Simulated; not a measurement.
## 2H-MoS2 bilayer (2H stacking) in a perpendicular field

Wanted: the out-of-plane response of the 2H-MoS2 bilayer (2H stacking). A positive field points along +c.

Main program and level: unnamed code; plane-wave DFT, PBE-D3(BJ), built-in PAW (set soft_1); PAW set soft_1, in the first sound run; inputs show where later runs differ.

## 1. The starting structure

The cell holds 6 atoms: 4 S and 2 Mo. Its edges and angles: a = 3.180 Å, b = 3.180 Å, c = 50.025 Å, α = 90.0°, β = 90.0°, γ = 120.0°. Regions: layer 1: 2H-MoS2, 3 atoms (2 S and 1 Mo); layer 2: 2H-MoS2, 3 atoms (2 S and 1 Mo). Vacuum lies along c.

## 2. Relaxing the slab

The starting cell is a guess, so the in-plane lattice and the atoms are relaxed first, with the slab cut off from its images along the normal.

input.yaml reads:

```yaml
crystal:
  lattice:
    - [3.18, 0.0, 0.0]
    - [-1.59, 2.753960784, 0.0]
    - [0.0, 0.0, 50.0251954735]
  atoms:
    - { symbol: S, position: [0.3333333333, 0.6666666667, 0.4047960195] }
    - { symbol: Mo, position: [0.0, 0.0, 0.4374055646] }
    - { symbol: S, position: [0.3333333333, 0.6666666667, 0.4700151097] }
    - { symbol: S, position: [0.0, 0.0, 0.5299848903] }
    - { symbol: Mo, position: [0.3333333333, 0.6666666667, 0.5625944354] }
    - { symbol: S, position: [0.0, 0.0, 0.5952039805] }
  periodic: [true, true, false]
kpoints:
  mp_grid: { grid: [12, 12, 1] }
hamiltonian:
  xc: pbe
  dispersion: d3bj
  pseudopotentials: { kind: paw, paw: { folder: soft_1 } }
scf:
  occupations: { method: fermi_dirac, width: 0.05 }
  convergence: { dr2_threshold: 1.0e-09 }
relax:
  f_tol: 0.004
  max_steps: 90
  cell: {}
output:
  write_potential: true
  write_density: true
  volumetric_format: npy
```

Command:

```sh
$ dft run input.yaml --threads 4 --pin off --max-ram 6144MiB --backend cpu --events-out ev --progress --plain --runs-dir out
```

Then come: single point, field 0; single point, field 0.03 V/Å; single point, field -0.03 V/Å; atoms held, field 0.15 V/Å; single point, field 0.25 V/Å; single point, field -0.25 V/Å; response, atoms held; field on, atoms free, field 0.1 V/Å; relaxing in the field, field -0.1 V/Å; response, atoms relaxed; with spin-orbit coupling, k-mesh 12×12×1; with spin-orbit coupling, k-mesh 12×12×1, field 0.3 V/Å; spin splitting near the zone centre; A changed input; the same run with other settings: scf.convergence.dr2_threshold = 1e-11. Settings of the main run: cutoff 420 eV, 18×18×1 k-mesh, smearing width 0.02585 eV, 2 layers, stack 2H-MoS2 bilayer (2H stacking), PAW set soft 1.

What does the calculation give for the gap without field?

The induced dipole equals that of a perfect conductor 10.32 Å thick, while the outer atoms lie 9.20 Å apart; an out-of-plane ε follows only once a thickness t is chosen, by 1 − 1/ε = 10.32 Å / t. The gap goes from 1.21 eV to 1.17 eV at -0.25 V/Å. Semilocal functionals give gaps that are too small, and excitons are not included.

* gap without field: 1.21 eV
* ionisation energy, upper face: 5.42 eV
* electron affinity, upper face: 4.21 eV
* equivalent conductor thickness, atoms held: 10.3 Å
* equivalent conductor thickness, atoms relaxed: 10.3 Å
* largest split over 2k that stays linear in k at 0.3 V/Å: 1.48 eV Å

The field series itself is without spin-orbit coupling.

Wall times in the study that this comes from, which may hold more runs than are used here (MoS2, 6 atoms, cutoff 420 eV), all on 4 threads of Arm Neoverse V1, shared host:

| run | level | k-mesh | runs | wall time |
| --- | --- | --- | --- | --- |
| cell relaxation | PBE-D3(BJ) | 12×12×1 | 1 | 45 s |
| SCF, bands and DOS | PBE-D3(BJ) | 18×18×1 | 2 | 25 to 26 s each |
| SCF and bands | PBE-D3(BJ) | 18×18×1 | 4 | 15 to 16 s each |
| relaxation of atoms | PBE-D3(BJ) | 12×12×1 | 2 | 16 to 17 s each |
| SCF and bands | PBE, spin-orbit | 12×12×1 | 2 | 56 to 59 s each |
| SCF and bands (altered settings) | PBE-D3(BJ) | 18×18×1 | 2 | 16 to 56 s each |

[Logs are printed without paths, hosts, clocks, repeated set-up lines and the standing remarks that a program may print on its own settings, such as how far it seeks lower states.]

[Hosts, paths, dates, database ids (printed as entryN), source tags and the programs' standing remarks are cut or masked in the printed files.]

[Maps of the electrostatic potential energy from the program leave out the sawtooth potential of an applied field or a dipole correction, so their vacuum need not be flat; planar profiles and work functions include it.]
